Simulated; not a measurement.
# Ir(100) + 2 layers Pd(100) / 5.0 Å vacuum / Ir(100): current against voltage

Aim: the current through Ir(100) + 2 layers Pd(100) / 5.0 Å vacuum / Ir(100) against voltage, with the density solved under bias.

Calculated with an electronic-structure code; plane-wave DFT, PBE, PAW files; density and current solved under bias between two reservoirs (Landauer), atoms on ideal sites; PAW set soft_1.

**1. Starting point**

The cell holds 28 atoms: 26 Ir and 2 Pd. Its edges and angles: a = 2.715 Å, b = 2.715 Å, c = 69.027 Å, α = 90.0°, β = 90.0°, γ = 90.0°. It derives from Ir and Pd. Regions: left lead, 15 atoms (13 Ir and 2 Pd); right lead, 13 atoms (13 Ir). Vacuum lies along c.

**2. Under bias**

The density is solved on a 7×7 mesh with one point along the slab's normal, since vacuum closes the cell; the transmission takes a finer 16×16 mesh, because tunnelling weighs small parts of the zone. The current is taken at 300 K, and the energy step of 0.036 eV resolves that Fermi function; the density is filled with the wider smearing of 0.1 eV, which the coarser mesh needs. The outer part of each lead acts as a reservoir. Both signs of the bias are run because the two electrodes differ.

input.yaml reads:

```yaml
crystal:
  lattice:
    - [2.7148657757, 0.0, 0.0]
    - [0.0, 2.7148657757, 0.0]
    - [0.0, 0.0, 69.0270951213]
  atoms:
    - { symbol: Ir, position: [0.0, 0.0, 0.1014094536] }
    - { symbol: Ir, position: [0.5, 0.5, 0.1292202719] }
    - { symbol: Ir, position: [0.0, 0.0, 0.1570310902] }
    - { symbol: Ir, position: [0.5, 0.5, 0.1848419085] }
    - { symbol: Ir, position: [0.0, 0.0, 0.2126527268] }
    - { symbol: Ir, position: [0.5, 0.5, 0.2404635451] }
    - { symbol: Ir, position: [0.0, 0.0, 0.2682743634] }
    - { symbol: Ir, position: [0.5, 0.5, 0.2960851817] }
    - { symbol: Ir, position: [0.0, 0.0, 0.323896] }
    - { symbol: Ir, position: [0.5, 0.5, 0.3517068183] }
    - { symbol: Ir, position: [0.0, 0.0, 0.3795176366] }
    - { symbol: Ir, position: [0.5, 0.5, 0.4073284549] }
    - { symbol: Ir, position: [0.0, 0.0, 0.4351392732] }
    - { symbol: Pd, position: [0.5, 0.5, 0.4635049225] }
    - { symbol: Pd, position: [0.0, 0.0, 0.4924254028] }
    - { symbol: Ir, position: [0.0, 0.0, 0.5648607268] }
    - { symbol: Ir, position: [0.5, 0.5, 0.5926715451] }
    - { symbol: Ir, position: [0.0, 0.0, 0.6204823634] }
    - { symbol: Ir, position: [0.5, 0.5, 0.6482931817] }
    - { symbol: Ir, position: [0.0, 0.0, 0.676104] }
    - { symbol: Ir, position: [0.5, 0.5, 0.7039148183] }
    - { symbol: Ir, position: [0.0, 0.0, 0.7317256366] }
    - { symbol: Ir, position: [0.5, 0.5, 0.7595364549] }
    - { symbol: Ir, position: [0.0, 0.0, 0.7873472732] }
    - { symbol: Ir, position: [0.5, 0.5, 0.8151580915] }
    - { symbol: Ir, position: [0.0, 0.0, 0.8429689098] }
    - { symbol: Ir, position: [0.5, 0.5, 0.8707797281] }
    - { symbol: Ir, position: [0.0, 0.0, 0.8985905464] }
kpoints:
  mp_grid: { grid: [7, 7, 1] }
hamiltonian:
  xc: pbe
  pseudopotentials: { kind: paw, paw: { folder: soft_1 } }
scf:
  occupations: { method: fermi_dirac, width: 0.1 }
  max_iter: 80
output:
  current_voltage:
    leads: [[5, 7], [20, 22]]
    bias: [0.5, -0.5, 1.0, -1.0]
    kmesh: [16, 16]
    de: 0.036
    electrode_ends: [14, 15]
  write_potential: true
  write_density: true
  volumetric_format: npy
  elf: true
```

Command:

```
> dft run input.yaml --threads 4 --pin off --max-ram 15360MiB --backend cpu --events-out ev --progress --plain --runs-dir out
```

Numbers of over 12 decimals in the logs are rounded to 6 here.

What it wrote:

```text
Engine: dft, aarch64-unknown-linux-gnu
Pseudopotentials: kind: paw
Pseudopotential: Ir, paw, valence charge 17, recommended cutoff 420 eV (normal), soft_1/Ir.paw
Pseudopotential: Pd, paw, valence charge 18, recommended cutoff 420 eV (normal), soft_1/Pd.paw
Functional definition: PBE
  parameter kappa = 0.804
  parameter beta = 0.066725
  exchange = pbe_x(kappa = kappa, mu = beta*pi^2/3)
  correlation = pbe_c(beta = beta)
Crystal: 28 atoms, lattice volume = 508.764 Å³
Basis set: ecut = 420 eV, 10155 PW (Γ)
Bands: 287, of which v1, the nominal top of the filled ones, is band 239 counted from 1 (238 counted from 0)
Symmetry: 8 space group operations
Space group: P4mm (ITA 99), of the structure as read, at distance tolerance 8.0e-5 Å
k-points: 10 of 49
Non-local potential: Ir, projectors of the file, l = 0: 3, l = 1: 2, l = 2: 2, l = 3: 1
Non-local potential: Pd, projectors of the file, l = 0: 2, l = 1: 2, l = 2: 2, l = 3: 1
PAW form: soft (Blöchl's): semilocal exchange-correlation on the pseudo side does not see the compensation charge
PAW one-centre angular grid: Ir, 590 points (default); XC on 64 Gauss nodes
PAW one-centre angular grid: Pd, 590 points (default); XC on 64 Gauss nodes
Initial wavefunctions: pseudopotential atomic-orbital guess
Functional: x = pbe(κ = 0.804, μ = 0.219515), c = pbe(β = 0.066725)
SCF iter   1: F=—  HF=-324328.732471 eV  |F-HF|=—  |Δ(HF+E_count)|=         —  Δρ=2.08e-1  dr2=9.75e3  ethr=3.10e-3  ⟨swp⟩=7.0  Hψ=11062  notcnv=0  defer=46
preconditioner: auto → LDOS  [metal: Δε(μ)=0.006 eV  Ē_g=7.087 eV  σ=0.100 eV  W_gap=0.01  n_scr=182 (ndim 8)  ℏωp=26.2 eV  f_vac=0.192  D(μ)=33.50/eV (n_scr^D=402)  β→1.0]
SCF iter   2: F=—  HF=-324322.231129 eV  |F-HF|=—  |Δ(HF+E_count)|=    6.50e0  Δρ=1.22e-1  dr2=2.24e2  ethr=3.10e-3  ⟨swp⟩=4.7  Hψ=9162  notcnv=0  defer=138
SCF iter   3: F=—  HF=-324303.486441 eV  |F-HF|=—  |Δ(HF+E_count)|=    1.87e1  Δρ=4.31e-2  dr2=2.18e2  ethr=3.10e-3  ⟨swp⟩=3.9  Hψ=7592  notcnv=0  defer=122
SCF iter   4: F=—  HF=-324300.926777 eV  |F-HF|=—  |Δ(HF+E_count)|=    2.56e0  Δρ=2.27e-2  dr2=1.33e2  ethr=3.10e-3  ⟨swp⟩=2.9  Hψ=5604  notcnv=0  defer=118
SCF iter   5: F=—  HF=-324300.306819 eV  |F-HF|=—  |Δ(HF+E_count)|=   6.20e-1  Δρ=1.97e-2  dr2=7.62e1  ethr=3.10e-3  ⟨swp⟩=2.2  Hψ=3800  notcnv=0  defer=117
SCF iter   6: F=—  HF=-324299.701241 eV  |F-HF|=—  |Δ(HF+E_count)|=   6.06e-1  Δρ=6.12e-3  dr2=8.63e-1  ethr=3.10e-3  ⟨swp⟩=2.4  Hψ=3409  notcnv=0  defer=118
SCF iter   7: F=—  HF=-324299.654867 eV  |F-HF|=—  |Δ(HF+E_count)|=   4.64e-2  Δρ=5.91e-3  dr2=7.14e0  ethr=1.81e-4  ⟨swp⟩=2.6  Hψ=5053  notcnv=0  defer=118
SCF iter   8: F=—  HF=-324299.642777 eV  |F-HF|=—  |Δ(HF+E_count)|=   1.21e-2  Δρ=3.38e-3  dr2=1.93e0  ethr=1.81e-4  ⟨swp⟩=1.3  Hψ=2838  notcnv=0  defer=118
SCF iter   9: F=—  HF=-324299.634633 eV  |F-HF|=—  |Δ(HF+E_count)|=   8.14e-3  Δρ=4.59e-4  dr2=4.32e-2  ethr=1.81e-4  ⟨swp⟩=1.0  Hψ=2978  notcnv=0  defer=118
SCF iter  10: F=—  HF=-324299.634890 eV  |F-HF|=—  |Δ(HF+E_count)|=   2.57e-4  Δρ=5.63e-4  dr2=1.02e-1  ethr=9.04e-6  ⟨swp⟩=1.2  Hψ=3043  notcnv=0  defer=118
SCF iter  11: F=—  HF=-324299.634535 eV  |F-HF|=—  |Δ(HF+E_count)|=   3.54e-4  Δρ=9.16e-5  dr2=2.44e-3  ethr=9.04e-6  ⟨swp⟩=1.0  Hψ=2749  notcnv=0  defer=118
SCF iter  12: F=—  HF=-324299.634555 eV  |F-HF|=—  |Δ(HF+E_count)|=   1.95e-5  Δρ=3.35e-5  dr2=2.93e-5  ethr=5.10e-7  ⟨swp⟩=2.0  Hψ=3210  notcnv=0  defer=118
SCF iter  13: F=—  HF=-324299.635177 eV  |F-HF|=—  |Δ(HF+E_count)|=   6.22e-4  Δρ=3.22e-5  dr2=7.89e-5  ethr=6.12e-9  ⟨swp⟩=3.0  Hψ=5306  notcnv=0  defer=118
SCF iter  14: F=—  HF=-324299.635175 eV  |F-HF|=—  |Δ(HF+E_count)|=   1.64e-6  Δρ=2.43e-5  dr2=9.81e-6  ethr=6.12e-9  ⟨swp⟩=2.0  Hψ=3881  notcnv=0  defer=118
SCF iter  15: F=—  HF=-324299.635173 eV  |F-HF|=—  |Δ(HF+E_count)|=   1.43e-6  Δρ=3.76e-6  dr2=2.89e-7  ethr=2.05e-9  ⟨swp⟩=2.5  Hψ=5121  notcnv=0  defer=118
SCF iter  16: F=-324299.635173 eV  HF=-324299.635173 eV  |F-HF|=3.60e-8  |Δ(HF+E_count)|=   5.81e-8  Δρ=1.75e-6  dr2=3.87e-8  ethr=2.09e-11  ⟨swp⟩=14.0  Hψ=9790  notcnv=0
SCF 1 converged in 16 iterations: F = -324299.635173 eV  dr2 = 3.87e-8
  greatest PAW one-centre occupation: 1.000 electrons in one spin orbital (limit 2), on the Ir atom at site 11 (counted from 0), in its partial waves of l = 0
bias +0 V, iteration  1: dr2 6.33e-2 eV, mean Fermi level 18.5620 eV
bias +0 V, iteration  2: dr2 5.11e-3 eV, mean Fermi level 18.5655 eV
bias +0 V, iteration  3: dr2 3.26e-4 eV, mean Fermi level 18.5646 eV
bias +0 V, iteration  4: dr2 1.19e-5 eV, mean Fermi level 18.5648 eV
bias +0 V, iteration  5: dr2 1.94e-6 eV, mean Fermi level 18.5650 eV
bias +0 V, iteration  6: dr2 7.15e-8 eV, mean Fermi level 18.5650 eV
bias +0.5 V, iteration  1: dr2 8.39e2 eV, mean Fermi level 18.5424 eV
bias +0.5 V, iteration  2: dr2 9.33e1 eV, mean Fermi level 18.5512 eV
bias +0.5 V, iteration  3: dr2 2.29e0 eV, mean Fermi level 18.5498 eV
bias +0.5 V, iteration  4: dr2 8.49e-2 eV, mean Fermi level 18.5515 eV
bias +0.5 V, iteration  5: dr2 3.00e-4 eV, mean Fermi level 18.5516 eV
bias +0.5 V, iteration  6: dr2 8.64e-5 eV, mean Fermi level 18.5517 eV
bias +0.5 V, iteration  7: dr2 2.81e-5 eV, mean Fermi level 18.5515 eV
bias +0.5 V, iteration  8: dr2 3.28e-6 eV, mean Fermi level 18.5516 eV
bias +0.5 V, iteration  9: dr2 1.51e-7 eV, mean Fermi level 18.5516 eV
bias +0.5 V, iteration 10: dr2 4.32e-8 eV, mean Fermi level 18.5516 eV
bias -0.5 V, iteration  1: dr2 1.19e-1 eV, mean Fermi level 18.5798 eV
bias -0.5 V, iteration  2: dr2 2.62e-2 eV, mean Fermi level 18.5798 eV
bias -0.5 V, iteration  3: dr2 5.47e-4 eV, mean Fermi level 18.5798 eV
bias -0.5 V, iteration  4: dr2 9.28e-6 eV, mean Fermi level 18.5798 eV
bias -0.5 V, iteration  5: dr2 3.79e-6 eV, mean Fermi level 18.5798 eV
bias -0.5 V, iteration  6: dr2 5.19e-7 eV, mean Fermi level 18.5798 eV
bias -0.5 V, iteration  7: dr2 1.51e-7 eV, mean Fermi level 18.5798 eV
bias -0.5 V, iteration  8: dr2 1.71e-8 eV, mean Fermi level 18.5798 eV
[...]
bias -1 V, iteration  2: dr2 8.85e-2 eV, mean Fermi level 18.5956 eV
bias -1 V, iteration  3: dr2 2.84e-2 eV, mean Fermi level 18.5963 eV
bias -1 V, iteration  4: dr2 2.40e-4 eV, mean Fermi level 18.5960 eV
bias -1 V, iteration  5: dr2 5.40e-5 eV, mean Fermi level 18.5961 eV
bias -1 V, iteration  6: dr2 1.13e-5 eV, mean Fermi level 18.5959 eV
bias -1 V, iteration  7: dr2 1.08e-6 eV, mean Fermi level 18.5959 eV
bias -1 V, iteration  8: dr2 4.27e-7 eV, mean Fermi level 18.5959 eV
bias -1 V, iteration  9: dr2 6.83e-8 eV, mean Fermi level 18.5959 eV
transmission: 234 of 2340 steps passed
transmission: 468 of 2340 steps passed
[...]
transmission: 2340 of 2340 steps passed
WARN: The output density's exchange-correlation potential varies sharply where the density is thin. Do not read a vacuum level from v_tot or v_xc, or from such a field of the output density. On a cell that repeats whose density bears no net charge and no dipole along the vacuum's axis use v_es (v_loc + v_h of the components); under efield.dipole_correction with no amplitude use v_es + v_field, which holds any externa [...]
SCF converged after 16 iterations
Free energy (F): -324299.635173 eV
Harris-Foulkes:  -324299.635173 eV  (|F-HF|=3.60e-8)
Internal energy: -324298.828700 eV  (E = F + TS)
E sigma→0 (E₀):  -324299.231937 eV
Entropy (-TS):   -0.806473 eV (-28.803 meV/atom)
Fermi energy:    18.562596 eV
--- Per-component energies (eV) ---
  E_band       = -5613.348825
  E_kinetic    = 14938.120759
  E_local      = -846203.512876  (includes V_loc(G=0)·N_el)
  E_nonlocal   = 5680.065856
  E_hartree    = 417571.542668
  E_xc         = -6262.645258
  E_vxc        = -7023.262469  (∫ρ·V_xc dr)
  E_paw        = -248516.668591  (= ΣΔE_a)
  E_vpaw       = -8147.807662  (= ΣTr[D̂ρ^β])
  E_aug_tail   = 0.009442  (compensation charges beyond the density's cutoff)
  E_ewald      = 338494.259301
  E_smearing   = -0.806473  (= −TS)
  E_closure    = -0.000000  (closes the sum)
  Σ components = -324299.635173   (vs F -324299.635173, Δ=0.00e0)
--- Band table (eV; the first three rows and the last of 10) ---
  k-point 0: bands = [... 235 lower, 17.9939, 18.0162, 18.1791, 18.2103, 18.2103, 18.2229, 18.2559, 18.3141, ... 44 higher]
  k-point 1: bands = [... 235 lower, 17.6849, 17.7134, 17.7216, 17.7708, 17.8056, 17.8110, 17.9747, 18.0876, ... 44 higher]
  k-point 2: bands = [... 235 lower, 17.9406, 17.9933, 18.0048, 18.0371, 18.0762, 18.0933, 18.1201, 18.1420, ... 44 higher]
  k-point 9: bands = [... 235 lower, 19.5640, 19.5692, 19.5699, 19.5739, 19.5774, 19.5863, 19.5955, 19.6178, ... 44 higher]
--- Current–voltage curve ---
  leads      : [5, 7] from 7.00 to 30.04 and [20, 22] from 38.99 to 62.03 Å, reservoirs outside 21.66 and 47.37
  electrodes : end at 33.99 and 38.99 Å
  density    : 324 bands, filled at a thermal energy of 1.000e-1 eV; current at 300 K
  bias (V)   current (A)   every other point   every other energy   edges, levels   drop (V)   electrons moved   misfit (meV)   iterations
        +0      0.0000e0            0.0000e0             0.0000e0        0.0000e0     +0.000            0.00e0           29.3   6
      +0.5     1.9959e-6           1.5686e-6            1.9954e-6       2.7177e-8     +0.486           8.29e-3           28.9   10
      -0.5    -2.3738e-6          -2.5815e-6           -2.3724e-6       2.2525e-8     -0.482          -7.89e-3           26.8   8
        +1     4.5596e-6           3.9157e-6            4.5655e-6       3.2039e-8     +0.973           1.64e-2           29.0   9
        -1    -5.2749e-6          -5.5457e-6           -5.2859e-6       3.2633e-8     -0.959          -1.53e-2           24.1   9
  At 0 V the conductance is 3.9693e-6 S, 5.3853e13 S/m².
```

Run time: 28 min. Hardware: 4 threads of Arm Neoverse V1, shared host; peak memory 4.3 GiB; 1.5 h of CPU time.

This step gave:

| Item | Value |
| --- | --- |
| free energy | -324299.6352 eV |
| energy at zero smearing | -324299.2319 eV |
| Fermi energy | 18.56 eV |
| conductance at 0 V | 5.39e13 S/m² |
| conductance at 0 V per cell | 0.05123 G₀ |
| current at 0.5 V | 2.00e-6 A |
| voltage drop at 0.5 V | 0.4860 V |
| current at -0.5 V | -2.37e-6 A |
| voltage drop at -0.5 V | -0.4815 V |
| current at 1 V | 4.56e-6 A |
| voltage drop at 1 V | 0.9725 V |
| current at -1 V | -5.27e-6 A |
| voltage drop at -1 V | -0.9592 V |
| cell area | 7.370 Å² |
| I/V at the lowest positive bias, per cell | 0.05152 G₀ |

Cell area 7.370 Å². Table of current through one cell, I by bias:

```csv
bias (V),"current through one cell, I (μA)"
-1.000,-5.27
-0.500,-2.37
0.000,0
0.500,2.00
1.000,4.56
```

Curves for up to five of the biases; the window between the two Fermi levels is ±V/2. Table of transmission per spin, zone mean by energy, zero at the mean Fermi level; read off at these points:

| energy (eV) | 0 V | 0.5 V | -0.5 V | 1 V | -1 V |
| --- | --- | --- | --- | --- | --- |
| -0.792 | - | - | - | 0.0589 | 0.0385 |
| -0.720 | - | - | - | 0.0826 | 0.0439 |
| -0.648 | - | - | - | 0.0943 | 0.0503 |
| -0.612 | - | - | - | 0.0904 | 0.0540 |
| -0.540 | - | 0.0850 | 0.0641 | 0.108 | 0.0710 |
| -0.468 | - | 0.0820 | 0.0787 | 0.0816 | 0.0920 |
| -0.396 | - | 0.0755 | 0.0680 | 0.0756 | 0.0673 |
| -0.360 | - | 0.0742 | 0.0659 | 0.0737 | 0.0636 |
| -0.288 | 0.0613 | 0.0581 | 0.0696 | 0.0760 | 0.0778 |
| -0.216 | 0.0585 | 0.0530 | 0.0594 | 0.0657 | 0.0774 |
| -0.144 | 0.0636 | 0.0599 | 0.0675 | 0.0653 | 0.0622 |
| -0.108 | 0.0630 | 0.0636 | 0.0589 | 0.0728 | 0.0644 |
| -0.036 | 0.0504 | 0.0461 | 0.0547 | 0.0576 | 0.0621 |
| 0.000 | 0.0490 | 0.0452 | 0.0630 | 0.0554 | 0.0581 |
| 0.036 | 0.0499 | 0.0486 | 0.0673 | 0.0582 | 0.0564 |
| 0.108 | 0.0531 | 0.0541 | 0.0657 | 0.0573 | 0.0659 |
| 0.144 | 0.0531 | 0.0515 | 0.0598 | 0.0430 | 0.0634 |
| 0.216 | 0.0538 | 0.0495 | 0.0501 | 0.0398 | 0.0662 |
| 0.288 | 0.0584 | 0.0498 | 0.0535 | 0.0388 | 0.0755 |
| 0.360 | - | 0.0493 | 0.0567 | 0.0403 | 0.0690 |
| 0.396 | - | 0.0472 | 0.0559 | 0.0411 | 0.0645 |
| 0.468 | - | 0.0466 | 0.0594 | 0.0425 | 0.0575 |
| 0.540 | - | 0.0422 | 0.0632 | 0.0439 | 0.0626 |
| 0.612 | - | - | - | 0.0442 | 0.0646 |
| 0.648 | - | - | - | 0.0443 | 0.0657 |
| 0.720 | - | - | - | 0.0460 | 0.0713 |
| 0.792 | - | - | - | 0.0449 | 0.0653 |

The open channels of the leads at 0 V, zone mean by energy, zero at the Fermi level:

| energy (eV) | channels left | channels right |
| --- | --- | --- |
| -0.288 | 1.77 | 1.75 |
| -0.252 | 1.84 | 1.84 |
| -0.216 | 1.86 | 1.86 |
| -0.180 | 1.92 | 1.92 |
| -0.144 | 1.98 | 1.98 |
| -0.108 | 2.02 | 2.02 |
| -0.072 | 2.14 | 2.14 |
| -0.036 | 2.06 | 2.09 |
| 0.000 | 2.09 | 2.09 |
| 0.036 | 2.14 | 2.14 |
| 0.072 | 2.12 | 2.12 |
| 0.108 | 2.06 | 2.06 |
| 0.144 | 2.03 | 2.03 |
| 0.180 | 1.98 | 2 |
| 0.216 | 2.12 | 2.12 |
| 0.252 | 2.12 | 2.12 |
| 0.288 | 2.09 | 2.09 |

Hartree potential energy less that at 0 V, planar mean against z:

```
z (Å)  0.5 V (eV)  -0.5 V (eV)  1 V (eV)  -1 V (eV)
    0     -0.0136       0.0146   -0.0250     0.0317
    5       0.214       -0.213     0.428     -0.424
   10       0.236       -0.234     0.472     -0.467
   15       0.234       -0.231     0.468     -0.462
   20       0.231       -0.226     0.462     -0.451
   25       0.230       -0.228     0.460     -0.455
   30       0.229       -0.229     0.456     -0.460
   35       0.210       -0.209     0.411     -0.418
   40      -0.252        0.243    -0.504      0.482
   45      -0.255        0.254    -0.511      0.503
   50      -0.256        0.258    -0.513      0.516
   55      -0.261        0.263    -0.522      0.526
   60      -0.263        0.265    -0.527      0.531
   65      -0.201        0.201    -0.399      0.404
```

ELF in the ca plane at fractional y = 0.000, with atoms of Ir and Pd within 0.2 Å of it. It is the smooth field of the valence electrons, not physical close to the nuclei.

Values, 5 rows by 16 columns, each cell a mean:
```
0.35 0.21 0.39 0.54 0.30 0.21 0.43 0.53 0.26 0.17 0.35 0.37 0.17 0.02 0.17 0.47
0.29 0.31 0.29 0.35 0.29 0.30 0.30 0.35 0.24 0.20 0.24 0.29 0.13 0.02 0.15 0.33
0.31 0.34 0.30 0.31 0.31 0.33 0.29 0.32 0.24 0.20 0.21 0.21 0.12 0.02 0.16 0.36
0.30 0.27 0.31 0.43 0.29 0.27 0.33 0.42 0.24 0.19 0.29 0.36 0.14 0.02 0.15 0.36
0.38 0.18 0.42 0.52 0.32 0.19 0.46 0.53 0.27 0.17 0.35 0.33 0.19 0.02 0.18 0.50
```
Columns run along c (16.0 Å, from fractional 0.33 to 0.57 of the cell), rows up along a (2.7 Å). Atoms in or near the plane, at fractional coordinates: Ir at (0.38, 0.00), Ir at (0.44, 0.00), Pd at (0.49, 0.00), Ir at (0.56, 0.00).

Electrostatic potential energy in the ca plane at fractional y = 0.000, with atoms of Ir and Pd within 0.2 Å of it. With pseudopotentials it is smooth inside the atoms' cores, unlike the true potential.

Values in eV, 5 rows by 16 columns, each cell a mean:
```
  2  20  -6 -46   9  20 -16 -41  15  21  -9 -29  19  24  22 -16
 15  18  13  -2  17  18  10   1  19  20  13   7  22  24  23  11
 18  16  18  14  18  17  17  15  19  19  19  17  22  24  23  18
 11  19   7 -19  15  19   1 -15  18  20   6  -6  21  24  23   1
 -2  20 -11 -51   7  20 -21 -47  14  21 -15 -37  18  24  22 -22
```
Columns run along c (16.0 Å, from fractional 0.33 to 0.57 of the cell; values clipped at the 3rd and 97th percentile), rows up along a (2.7 Å). Atoms in or near the plane, at fractional coordinates: Ir at (0.38, 0.00), Ir at (0.44, 0.00), Pd at (0.49, 0.00), Ir at (0.56, 0.00).

Valence density in the ca plane at fractional y = 0.000, with atoms of Ir and Pd within 0.2 Å of it. It is the smooth field of the valence electrons, not physical close to the nuclei.

Ten even steps from '0' (0 e/Å³) to '9' (15 e/Å³), each cell a mean:
```
10000002453100000135520000001486200000000014
00000001221000000012210000000132000000000002
00000000000000000000000000000000000000000000
00000000000000000000000000000000000000000000
00000000000000000000000000000000000000000000
00000000111000000001100000000111000000000001
10000001342000000024410000000365100000000013
20000002564100000146530000001598300000000015
```
Columns run along c (16.0 Å, from fractional 0.33 to 0.57 of the cell), rows up along a (2.7 Å). Atoms in or near the plane, at fractional coordinates: Ir at (0.38, 0.00), Ir at (0.44, 0.00), Pd at (0.49, 0.00), Ir at (0.56, 0.00).

The biased cycles converged, and the potential of a lead differs from one period to the next by at most 29 meV, within some hundredths of an eV as wanted.

By hand: at 1 V the transmission averages 0.0581 per spin between −V/2 and V/2, so I ≈ G0 T V = 7.748×10⁻⁵ S × 0.0581 × 1 V = 4.5e-6 A, against 4.6e-6 A from the program's sum.

**3. Slope of the curve**

This step: plane-wave DFT, PBE, PAW files; density and current solved under bias between two reservoirs (Landauer), differences of the sweep; PAW set soft_1.

The dI/dV by differences by bias:

```csv
bias (V),dI/dV by differences (G0 a cell)
-0.750,0.0749
-0.250,0.0613
0.250,0.0515
0.750,0.0662
```

Rectification, by row:

```csv
|V| (V),I(+V) / |I(-V)|
0.5,0.8408
1,0.8644
```

**4. Summary of results**

```yaml
conductance_at_0_v: 5.4e13 S/m²
current_density_at_minus_1_v: -7.16e13 A/m²
current_density_at_minus_0p5_v: -3.22e13 A/m²
current_density_at_0p5_v: 2.71e13 A/m²
current_density_at_1_v: 6.19e13 A/m²
voltage_drop_at_1_v: 0.973 V
```

The junction passes 6.2e13 A/m² at 1 V and has a conductance of 5.4e13 S/m² at 0 V. With 0.051 G0 per surface cell the junction lies between tunnelling and contact. 97.3 % of the bias falls between the cuts in the two leads at 1 V, the rest at the reservoirs. From 0.5 to 1 V in size, I/V changes by a factor of 1.1 on the positive branch (near linear) and 1.1 on the negative one (near linear). At ±1 V the current is 1.2 times larger when the upper lead has the higher Fermi level, and the half mesh gives the same sense (1.4). On every other k-point the current differs by up to 21 % (at 0.5 V), so the mesh isn't converged. Spin-orbit coupling is left out, which matters for Ir. Pd(100) is compressed by 1.3 % in plane to fit Ir(100), at its own atomic volume.

[Logs are printed without paths, hosts, clocks, repeated set-up lines and the standing remarks that a program may print on its own settings, such as how far it seeks lower states.]

[Hosts, paths, dates, database ids (printed as entryN), source tags and the programs' standing remarks are cut or masked in the printed files.]
